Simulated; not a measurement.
## Band gap of MoSSe/MoSSe (multilayer of trigonal-prismatic sheets) from density functionals to GW

Wanted: a ladder of band gaps for MoSSe/MoSSe (multilayer of trigonal-prismatic sheets), cheapest first.

Calculated with an electronic-structure code; density functionals, hybrids and G0W0, plane waves, PAW.

### 1. Set-up

The cell holds 6 atoms: 2 Mo, 2 S and 2 Se. Cell: a = 3.214 Å, b = 3.214 Å, c = 42.100 Å, α = 90.0°, β = 90.0°, γ = 120.0°. Regions: layer 1 (MoSSe), 3 atoms (1 Mo, 1 S and 1 Se); layer 2 (MoSSe), 3 atoms (1 Mo, 1 S and 1 Se). Vacuum lies along c.

Structure file:

```cif
data_structure
_symmetry_space_group_name_H-M 'P 1'
_symmetry_Int_Tables_number 1
_cell_length_a 3.2142
_cell_length_b 3.2142
_cell_length_c 42.1000
_cell_angle_alpha 90.000
_cell_angle_beta 90.000
_cell_angle_gamma 120.000
_cell_volume 376.66
loop_
_atom_site_label
_atom_site_type_symbol
_atom_site_fract_x
_atom_site_fract_y
_atom_site_fract_z
_atom_site_occupancy
Mo1 Mo 0.33333 0.66667 0.42831 1
S2 S 0.66667 0.33333 0.46473 1
Se3 Se 0.66667 0.33333 0.38771 1
Mo4 Mo 0.66667 0.33333 0.57585 1
S5 S 0.33333 0.66667 0.61229 1
Se6 Se 0.33333 0.66667 0.53526 1
```

The structure was relaxed with PBE-D3(BJ). The runs that relaxed it are not among those shown. The Coulomb interaction is cut off across the vacuum.

### 2. PBE on the 9×9×1 mesh

Levels along a band path, at the cheap level, show where the edges lie and whether the meshes to come will hold them.

This step: DFT, PBE, plane waves, PAW; PAW set soft_1.

Input file input.yaml:

```yaml
crystal:
  lattice:
    - [3.2141755391, 0.0, 0.0]
    - [-1.6070877696, 2.7835576691, 0.0]
    - [0.0, 0.0, 42.1]
  atoms:
    - { symbol: Mo, position: [0.3333333333, 0.6666666667, 0.4283085955] }
    - { symbol: S, position: [0.6666666667, 0.3333333333, 0.4647257967] }
    - { symbol: Se, position: [0.6666666667, 0.3333333333, 0.387709423] }
    - { symbol: Mo, position: [0.6666666667, 0.3333333333, 0.5758480791] }
    - { symbol: S, position: [0.3333333333, 0.6666666667, 0.612290577] }
    - { symbol: Se, position: [0.3333333333, 0.6666666667, 0.5352626434] }
  periodic: [true, true, false]
kpoints:
  mp_grid: { grid: [9, 9, 1] }
  band_path:
    path:
      - [0, 0, 0]
      - [0.5, 0, 0]
      - [0.3333333333333, 0.3333333333333, 0]
      - [0, 0, 0]
    npoints: 10
hamiltonian:
  xc: pbe
  pseudopotentials: { kind: paw, paw: { folder: soft_1 } }
scf:
  occupations: { method: fermi_dirac, width: 0.02 }
  n_extra_bands: 6
output:
  eigenvalues: true
  write_density: true
  write_potential: true
  elf: true
  volumetric_format: npy
```

Run with:

```bash
$ dft run input.yaml --threads 2 --pin off --max-ram 73728MiB --backend cuda --events-out ev --progress --plain --runs-dir out --devices 1 --max-vram 13GiB
```

Numbers of over 12 decimals in the logs are rounded to 6 here.

Output:

```text
scf.n_extra_bands = 6 over 36 filled bands (N_el = 72.0): the run solves 42 bands
GPUs: using 1 of 1 available (devices: 1).
Engine: dft, x86_64-unknown-linux-gnu
Pseudopotentials: kind: paw
Pseudopotential: Mo, paw, valence charge 14, recommended cutoff 420 eV (normal), soft_1/Mo.paw
Pseudopotential: S, paw, valence charge 6, recommended cutoff 420 eV (normal), soft_1/S.paw
Pseudopotential: Se, paw, valence charge 16, recommended cutoff 420 eV (normal), soft_1/Se.paw
Functional definition: PBE
  parameter kappa = 0.804
  parameter beta = 0.066725
  exchange = pbe_x(kappa = kappa, mu = beta*pi^2/3)
  correlation = pbe_c(beta = beta)
device memory: the entry about to start is reckoned to put 4.3 GiB on a device that reports 33.2 GiB free (of which the cap on the GPU budget leaves the run 13.0 GiB)
GPU FFT provider: cuFFT
GPU libraries: cuBLAS 13.8.2, cuFFT 12.4.0, cuSOLVER 12.3.4
Crystal: 6 atoms, lattice volume = 376.662 Å³
Basis set: ecut = 420 eV, 7473 PW (Γ)
Bands: 42, of which v1, the nominal top of the filled ones, is band 36 counted from 1 (35 counted from 0)
Symmetry: 6 space group operations
Space group: P3m1 (ITA 156), of the structure as read, at distance tolerance 7.2e-5 Å
k-points: 12 of 81 (time reversal used)
Non-local potential: Mo, projectors of the file, l = 0: 3, l = 1: 2, l = 2: 2, l = 3: 1
Non-local potential: S, projectors of the file, l = 0: 2, l = 1: 2, l = 2: 1
Non-local potential: Se, projectors of the file, l = 0: 2, l = 1: 2, l = 2: 3, l = 3: 1
PAW form: soft (Blöchl's): semilocal exchange-correlation on the pseudo side does not see the compensation charge
PAW one-centre angular grid: Mo, 590 points (default); XC on 64 Gauss nodes
PAW one-centre angular grid: S, 110 points (default); XC on 64 Gauss nodes
PAW one-centre angular grid: Se, 590 points (default); XC on 64 Gauss nodes
Initial density: superposition of atomic densities (neutral atoms: chi_scale 0, normalization atom)
Initial wavefunctions: pseudopotential atomic-orbital guess
GPU buffer pool allocated for 165888 grid points (all kernels)
GPU transforms: local potential and band sums: pruned to the plane-wave sphere, on 24×24×288
Functional: x = pbe(κ = 0.804, μ = 0.219515), c = pbe(β = 0.066725)
SCF iter   1: F=—  HF=-22661.419807 eV  |F-HF|=—  |Δ(HF+E_count)|=         —  Δρ=4.30e-2  dr2=1.09e1  ethr=3.10e-3  ⟨swp⟩=15.8  Hψ=3330  notcnv=0
preconditioner: auto → Resta (q_TF=auto, 2.071 Å⁻¹)  ε∞=2.9  [insulator: Δε(μ)=1.226 eV  Ē_g=8.349 eV  σ=0.020 eV  W_gap=1.00  n_scr=26 (ndim 8)  ℏωp=11.5 eV  f_vac=0.687  D(μ)=0.00/eV (n_scr^D=0)  ε∞_Penn≈2.9  vacuum switching on, ρ_ref=5.1e-3 e/Å³]
SCF iter   2: F=—  HF=-22660.087882 eV  |F-HF|=—  |Δ(HF+E_count)|=    1.33e0  Δρ=2.63e-2  dr2=8.81e0  ethr=3.10e-3  ⟨swp⟩=4.9  Hψ=1421  notcnv=0  defer=18
preconditioner: auto → LDOS  [insulator: Δε(μ)=0.080 eV  Ē_g=7.271 eV  σ=0.020 eV  W_gap=0.67  n_scr=26 (ndim 8)  ℏωp=11.5 eV  f_vac=0.688  D(μ)=1.08/eV (n_scr^D=8)  ε∞_Penn≈3.5  β→1.0]
SCF iter   3: F=—  HF=-22659.371197 eV  |F-HF|=—  |Δ(HF+E_count)|=   7.17e-1  Δρ=1.30e-2  dr2=2.93e0  ethr=3.10e-3  ⟨swp⟩=4.8  Hψ=1152  notcnv=0  defer=15
SCF iter   4: F=—  HF=-22659.106075 eV  |F-HF|=—  |Δ(HF+E_count)|=   2.65e-1  Δρ=6.45e-3  dr2=1.14e0  ethr=3.10e-3  ⟨swp⟩=4.1  Hψ=979  notcnv=0  defer=14
SCF iter   5: F=—  HF=-22658.998951 eV  |F-HF|=—  |Δ(HF+E_count)|=   1.07e-1  Δρ=2.97e-3  dr2=1.17e-1  ethr=1.58e-3  ⟨swp⟩=4.1  Hψ=944  notcnv=0  defer=15
SCF iter   6: F=—  HF=-22658.999672 eV  |F-HF|=—  |Δ(HF+E_count)|=   7.22e-4  Δρ=1.84e-3  dr2=8.78e-2  ethr=1.63e-4  ⟨swp⟩=4.2  Hψ=926  notcnv=0  defer=16
SCF iter   7: F=—  HF=-22658.992207 eV  |F-HF|=—  |Δ(HF+E_count)|=   7.47e-3  Δρ=5.18e-4  dr2=5.79e-3  ethr=1.22e-4  ⟨swp⟩=2.8  Hψ=673  notcnv=0  defer=16
SCF iter   8: F=—  HF=-22658.992366 eV  |F-HF|=—  |Δ(HF+E_count)|=   1.59e-4  Δρ=2.50e-4  dr2=2.72e-4  ethr=8.04e-6  ⟨swp⟩=3.4  Hψ=1005  notcnv=0  defer=16
SCF iter   9: F=—  HF=-22658.992289 eV  |F-HF|=—  |Δ(HF+E_count)|=   7.70e-5  Δρ=1.67e-4  dr2=3.65e-4  ethr=3.78e-7  ⟨swp⟩=3.2  Hψ=1096  notcnv=0  defer=16
SCF iter  10: F=—  HF=-22658.992318 eV  |F-HF|=—  |Δ(HF+E_count)|=   2.95e-5  Δρ=7.70e-5  dr2=9.12e-5  ethr=3.78e-7  ⟨swp⟩=2.8  Hψ=800  notcnv=0  defer=15
SCF iter  11: F=—  HF=-22658.992567 eV  |F-HF|=—  |Δ(HF+E_count)|=   2.49e-4  Δρ=1.86e-5  dr2=1.97e-6  ethr=1.27e-7  ⟨swp⟩=2.9  Hψ=792  notcnv=0  defer=15
SCF iter  12: F=—  HF=-22658.992567 eV  |F-HF|=—  |Δ(HF+E_count)|=   2.85e-7  Δρ=6.13e-6  dr2=1.38e-7  ethr=2.74e-9  ⟨swp⟩=3.8  Hψ=1071  notcnv=0  defer=15
SCF iter  13: F=—  HF=-22658.992567 eV  |F-HF|=—  |Δ(HF+E_count)|=   7.06e-8  Δρ=2.72e-6  dr2=1.71e-7  ethr=1.39e-10  ⟨swp⟩=16.9  Hψ=2058  notcnv=0
SCF iter  14: F=—  HF=-22658.992567 eV  |F-HF|=—  |Δ(HF+E_count)|=  7.97e-10  Δρ=2.18e-6  dr2=1.42e-7  ethr=1.92e-10  ⟨swp⟩=2.7  Hψ=648  notcnv=0
SCF iter  15: F=-22658.992567 eV  HF=-22658.992567 eV  |F-HF|=1.70e-8  |Δ(HF+E_count)|=   1.10e-8  Δρ=1.11e-6  dr2=1.85e-8  ethr=1.39e-10  ⟨swp⟩=2.4  Hψ=1372  notcnv=0
SCF 1 converged in 15 iterations: F = -22658.992567 eV  dr2 = 1.85e-8
[...]
device memory: the entry about to start is reckoned to put 2.8 GiB on a device that reports 33.0 GiB free (of which the cap on the GPU budget leaves the run 13.0 GiB)
NSCF: frozen V_eff on 31 k-points
WARN: The output density's exchange-correlation potential varies sharply where the density is thin. Do not read a vacuum level from v_tot or v_xc, or from such a field of the output density. On a cell that repeats whose density bears no net charge and no dipole along the vacuum's axis use v_es (v_loc + v_h of the components); under efield.dipole_correction with no amplitude use v_es + v_field, which holds any externa [...]
SCF converged after 15 iterations
Free energy (F): -22658.992567 eV
Harris-Foulkes:  -22658.992567 eV  (|F-HF|=1.70e-8)
Internal energy: -22658.992567 eV  (E = F + TS)
E sigma→0 (E₀):  -22658.992567 eV
Fermi energy:    -4.709745 eV
--- Per-component energies (eV) ---
  E_band       = -2194.197052
  E_kinetic    = 1279.732189
  E_local      = -357214.354225  (includes V_loc(G=0)·N_el)
  E_nonlocal   = -343.194186
  E_hartree    = 177792.731764
  E_xc         = -702.109509
  E_vxc        = -787.895089  (∫ρ·V_xc dr)
  E_paw        = -11900.362947  (= ΣΔE_a)
  E_vpaw       = -713.942251  (= ΣTr[D̂ρ^β])
  E_aug_tail   = -0.000641  (compensation charges beyond the density's cutoff)
  E_ewald      = 168428.564988
  E_smearing   = -0.000000  (= −TS)
  E_closure    = 0.000000  (closes the sum)
  Σ components = -22658.992567   (vs F -22658.992567, Δ=0.00e0)
--- Band table (eV; the first three rows and the last of 12) ---
  k-point 0: bands = [... 32 lower, -6.4422, -6.4422, -5.7636, -5.1389, -3.0794, -3.0794, -2.7202, -2.7202, ... 2 higher]
  k-point 1: bands = [... 32 lower, -6.6693, -6.4800, -5.7595, -5.3573, -3.3961, -3.1961, -3.0531, -2.7163, ... 2 higher]
  k-point 2: bands = [... 32 lower, -6.7752, -6.7067, -6.3549, -5.8543, -3.9840, -3.4712, -3.3851, -2.8816, ... 2 higher]
  k-point 11: bands = [... 32 lower, -7.9258, -7.4354, -5.9520, -5.3112, -4.2611, -3.6187, -3.2705, -2.5695, ... 2 higher]
```

The job ended after 11 s (1 × NVIDIA H100 80GB HBM3 (shared by 6 runs) with 2 threads of AMD EPYC 7R13 (Zen 3), shared host; peak memory 1 GiB; 16 s of CPU time).

Numbers from this step:

```
filled bands                    : 36
gap                             : 0.8709 eV
valence top at                  : Γ
conduction bottom at            : k = (0.167, 0.167, 0.000)
least direct gap                : 1.050 eV
cell height                     : 42.1 Å
thickness between outer atoms   : 9.455 Å
ionisation potential (top face) : 5.840 eV
electron affinity (top face)    : 4.969 eV
```

The gap is indirect, with the least direct gap 0.18 eV higher.

### 3. PBE+SOC on the 9×9×1 mesh

Spin-orbit coupling can split or shift the edges; a non-collinear run measures by how much.

This step: DFT, PBE with spin-orbit coupling, plane waves, PAW; PAW set soft_1.

Edit input.yaml of step 2 so:

```diff
@@ -17,18 +17,17 @@
     path:
-      - [0, 0, 0]
-      - [0.5, 0, 0]
-      - [0.3333333333333, 0.3333333333333, 0]
-      - [0, 0, 0]
-    npoints: 10
+      - [0.0, 0.0, 0.0]
+      - [0.5, 0.0, 0.0]
+      - [0.3333333333, 0.3333333333, 0.0]
+      - [0.1666666667, 0.1666666667, 0.0]
+    npoints: 1
 hamiltonian:
   xc: pbe
-  pseudopotentials: { kind: paw, paw: { folder: soft_1 } }
+  pseudopotentials: { kind: paw_fr, paw: { folder: soft_1 } }
 scf:
   occupations: { method: fermi_dirac, width: 0.02 }
-  n_extra_bands: 6
+  n_extra_bands: 12
+magnetization:
+  noncollinear: true
+  spin_orbit: true
 output:
   eigenvalues: true
-  write_density: true
-  write_potential: true
-  elf: true
-  volumetric_format: npy
```

Output:

```text
[...]
GPUs: using 1 of 1 available (devices: 1).
[...]
non-collinear run that drives no moment, with spin-orbit: no starting moment large enough to seed its density (crystal.atoms[].spin), no starting occupations that ask for one, no magnetisation constraint and no magnetic field, so the semilocal B_xc is pinned to zero
[...]
GPU FFT provider: cuFFT
GPU libraries: cuBLAS 13.8.2, cuFFT 12.4.0, cuSOLVER 12.3.4
Crystal: 6 atoms, lattice volume = 376.662 Å³
Basis set: ecut = 420 eV, 7473 PW (Γ)
Bands: 84, of which v1, the nominal top of the filled ones, is band 72 counted from 1 (71 counted from 0)
Symmetry: 6 space group operations + 6 with time reversal
[...]
k-points: 12 of 81 (time reversal used)
Projection manifold: j_resolved (fully-relativistic pseudo-atomic orbitals)
[...]
GPU buffer pool allocated for 165888 grid points (all kernels)
[...]
site 1: m = (+0.0000, +0.0000, +0.0000) μB, |m| = 0.0000 μB  (R = 0.99 Å)
  site 2: m = (+0.0000, +0.0000, +0.0000) μB, |m| = 0.0000 μB  (R = 1.04 Å)
  site 3: m = (+0.0000, +0.0000, +0.0000) μB, |m| = 0.0000 μB  (R = 0.99 Å)
  site 4: m = (+0.0000, +0.0000, +0.0000) μB, |m| = 0.0000 μB  (R = 0.99 Å)
  site 5: m = (+0.0000, +0.0000, +0.0000) μB, |m| = 0.0000 μB  (R = 1.04 Å)
Free energy (F): -22661.668615 eV
[...]
Internal energy: -22661.668615 eV  (E = F + TS)
E sigma→0 (E₀):  -22661.668615 eV
Fermi energy:    -4.705611 eV
[...]
--- Band table (eV; the first three rows and the last of 12) ---
  k-point 0: bands = [... 68 lower, -5.7600, -5.7600, -5.1290, -5.1290, -3.1290, -3.1290, -3.0435, -3.0435, ... 8 higher]
  k-point 1: bands = [... 68 lower, -5.7587, -5.7577, -5.3496, -5.3467, -3.4175, -3.4047, -3.2024, -3.1884, ... 8 higher]
  k-point 2: bands = [... 68 lower, -6.3505, -6.3388, -5.8576, -5.8406, -3.9973, -3.9664, -3.4796, -3.4724, ... 8 higher]
  k-point 11: bands = [... 68 lower, -6.0313, -5.8669, -5.3882, -5.2256, -4.2684, -4.2553, -3.6246, -3.6136, ... 8 higher]
[key lines of the parts left out:]
SCF converged after 12 iterations
Magnetization: |M| = 0.0000 μB,  M = (+0.0000, +0.0000, +0.0000) μB
```

It took 11 s on 1 × NVIDIA H100 80GB HBM3 (shared by 6 runs) with 2 threads; peak memory 1.1 GiB; 12 s of CPU time.

This step gave:

```yaml
gap: 0.8548 eV
valence_top_at: Γ
conduction_bottom_at: k = (0.167, 0.167, 0.000)
least_direct_gap: 0.9572 eV
cell_height: 42.1 Å
thickness_between_outer_atoms: 9.455 Å
ionisation_potential_top_face: 5.832 eV
electron_affinity_top_face: 4.977 eV
```

The gap stands −0.02 eV against PBE.

### 4. HSE06 on the 9×9×1 mesh

HSE06 mixes in a quarter of exact exchange at short range. Exchange couples all pairs of k points, which makes a full band path dear, so levels are read on the mesh and at chosen points.

This step: DFT, HSE06, plane waves, PAW; PAW set soft_1.

Edit input.yaml of step 3 so:

```diff
@@ -23,10 +23,7 @@
 hamiltonian:
-  xc: pbe
-  pseudopotentials: { kind: paw_fr, paw: { folder: soft_1 } }
+  xc: hse06
+  pseudopotentials: { kind: paw, paw: { folder: soft_1 } }
 scf:
-  occupations: { method: fermi_dirac, width: 0.02 }
-  n_extra_bands: 12
-magnetization:
-  noncollinear: true
-  spin_orbit: true
+  occupations: { method: fixed }
+  n_extra_bands: 6
 output:
```

Output:

```text
[...]
GPUs: using 1 of 1 available (devices: 1).
[...]
davidson cushion auto → on  (no smearing: the cushion is to keep the highest requested band from converging to the state above it; pin scf.eigensolver.cushion to override)
[...]
GPU FFT provider: cuFFT
GPU libraries: cuBLAS 13.8.2, cuFFT 12.4.0, cuSOLVER 12.3.4
Crystal: 6 atoms, lattice volume = 376.662 Å³
Basis set: ecut = 420 eV, 7473 PW (Γ)
[...]
k-point 0: bands = [... 32 lower, -6.9795, -6.9795, -6.2757, -5.5599, -2.8255, -2.8255, -2.4766, -2.4766, ... 2 higher]
  k-point 1: bands = [... 32 lower, -7.2398, -7.0489, -6.2929, -5.8043, -3.1921, -2.9552, -2.8274, -2.4417, ... 2 higher]
  k-point 2: bands = [... 32 lower, -7.4055, -7.3270, -6.9403, -6.3748, -3.8448, -3.3071, -3.1570, -2.6184, ... 2 higher]
  k-point 11: bands = [... 32 lower, -8.7257, -8.1953, -6.4046, -5.6874, -4.2471, -3.5275, -3.0208, -2.2706, ... 2 higher]
  the weakly bound empty levels are not read free of the cell's end (exact_exchange)
[key lines of the parts left out:]
Free energy (F): -22666.957381 eV
Fermi energy:    -5.559915 eV
```

It took 61 s on 1 × NVIDIA H100 80GB HBM3 (shared by 6 runs) with 2 threads; peak memory 2.2 GiB; 81 s of CPU time.

This step gave:

```
gap                             : 1.313 eV
valence top at                  : Γ
conduction bottom at            : K
least direct gap                : 1.440 eV
ionisation potential (top face) : 6.314 eV
electron affinity (top face)    : 5.001 eV
```

The gap stands +0.44 eV against PBE, and the conduction bottom moves to (0.333, 0.333, 0.000).

### 5. G0W0@PBE, 9×9×1 mesh, 500 empty bands, screening to 70 eV, PAW set soft_1 files

G0W0 replaces the xc potential by the self-energy, built once from these orbitals. Only a window of levels is corrected, while the sums run over the empty bands that the input names. This step takes PAW set soft_1 files.

This step: G0W0 on PBE, plane waves, PAW; PAW set soft_1.

Edit input.yaml of step 4 so:

```diff
@@ -15,11 +15,4 @@
   mp_grid: { grid: [9, 9, 1] }
-  band_path:
-    path:
-      - [0.0, 0.0, 0.0]
-      - [0.5, 0.0, 0.0]
-      - [0.3333333333, 0.3333333333, 0.0]
-      - [0.1666666667, 0.1666666667, 0.0]
-    npoints: 1
 hamiltonian:
-  xc: hse06
+  xc: pbe
   pseudopotentials: { kind: paw, paw: { folder: soft_1 } }
@@ -27,4 +20,8 @@
   occupations: { method: fixed }
-  n_extra_bands: 6
-output:
-  eigenvalues: true
+  convergence: { dr2_threshold: 1.0e-10 }
+gw:
+  n_empty_bands: 500
+  ecut_chi: 70.0
+  qp_bands: [v2, c2]
+  qp_kpoints: band_edges
+  screening: { model: contour_deformation }
```

Output:

```text
GPUs: using 1 of 1 available (devices: 1).
[...]
GPU FFT provider: cuFFT
GPU libraries: cuBLAS 13.8.2, cuFFT 12.4.0, cuSOLVER 12.3.4
Crystal: 6 atoms, lattice volume = 376.662 Å³
Basis set: ecut = 420 eV, 7473 PW (Γ)
Bands: 44, of which v1, the nominal top of the filled ones, is band 36 counted from 1 (35 counted from 0)
[... 1 set-up line as in the run before ...]
[...]
k-points: 12 of 81 (time reversal used)
[...]
1    38     -3.1961   -13.9836    -3.9927   -18.6091  0.7224    -2.5501    -2.5633  root
[...]
11    35     -5.9520   -18.9921     0.5040   -18.6194  0.7259    -5.8210    -5.8208  root
    11    36     -5.3112   -18.9682     0.4823   -18.6213  0.7261    -5.1762    -5.1759  root
    11    37     -4.2612   -16.1114    -3.6406   -20.4647  0.7210    -3.5357    -3.5485  root
    11    38     -3.6187   -16.1063    -3.6524   -20.4768  0.7204    -2.8878    -2.9006  root
[key lines of the parts left out:]
SCF converged after 18 iterations
Free energy (F): -22658.992567 eV
Fermi energy:    -5.138857 eV
```

Wall time 2.5 min (1 × NVIDIA H100 80GB HBM3 (shared by 6 runs) with 2 threads); peak memory 2.6 GiB.

Numbers from this step:

```yaml
bands_summed: 536
plane_waves_in_the_screening_matrix: 489
g0w0_gap_on_the_mesh: 1.438 eV
k_of_the_valence_top: 0, 0, 0
k_of_the_conduction_bottom: 0.1111, 0.2222, 0
starting_gap_on_the_mesh: 0.8777 eV
least_direct_g0w0_gap_on_the_computed_points: 1.627 eV
```

The gap on the mesh goes from 0.88 eV to 1.44 eV, a correction of +0.56 eV, though a band edge has moved to another state.

### 6. The ladder

Times are wall times on 1 × NVIDIA H100 80GB HBM3 (shared by 6 runs) with 2 threads of AMD EPYC 7R13 (Zen 3), shared host, good to a factor of about two. G0W0 rows are gaps on the mesh, lowered by the amount that the mesh misses the start's edges, a rough step that assumes the same correction there, and left as they are where G0W0 moved an edge. Each GW time includes its own self-consistent start, and the row with a band path holds that path's cost.

| level | mesh | empty bands, cutoff | gap (eV) | least direct gap (eV) | time |
| --- | --- | --- | --- | --- | --- |
| PBE | 9×9×1 | - | 0.87 | 1.05 | 11 s |
| PBE+SOC | 9×9×1 | - | 0.85 | 0.96 | 11 s |
| HSE06 | 9×9×1 | - | 1.31 | 1.44 | 61 s |
| G0W0@PBE | 9×9×1 | 500, 70 eV | 1.44 | - | 2.5 min |

### 7. Outcome

```yaml
pbe: 0.87 eV
pbe_soc: 0.85 eV
hse06: 1.31 eV
g0w0_pbe: 1.44 eV (536 bands)
how_g0w0_is_read: gap on the mesh, lowered by the amount that the mesh misses the start's edges, a rough step that assumes the same correction there
known_limits: not at the basis limit; coarse mesh for a sheet; no spin-orbit coupling
```

The lowest rung within 0.25 eV of G0W0@PBE is HSE06 (1.31 eV). Of the functionals, HSE06 lies nearest G0W0@PBE (−0.13 eV), at 0.40 times its time. Spin-orbit coupling changes the PBE gap by −0.02 eV; only rows marked SOC hold it. G0W0 puts an edge on another state, which the coupling can shift by another amount. Bands and cutoff are finite, so the gap is not at the basis limit. The miss can reach some tenths of an eV and take either sign; the mesh is an error of its own. The mesh in the plane is coarse for a sheet; gap and any exciton binding can still move on denser ones.

[Paths, hosts, dates, memory and timing lines, banners, echoed tables and standing remarks are left out of the program output.]

[Logs are printed without paths, hosts, clocks, repeated set-up lines and the standing remarks that a program may print on its own settings, such as how far it seeks lower states.]

[Runs of the session that timed out or met a known fault of the program may be left out.]

[Cells called generated may have been cut or substituted from an entry of the Crystallography Open Database or the Materials Project.]

[Hosts, paths, dates, database ids (printed as entryN), source tags and the programs' standing remarks are cut or masked in the printed files.]
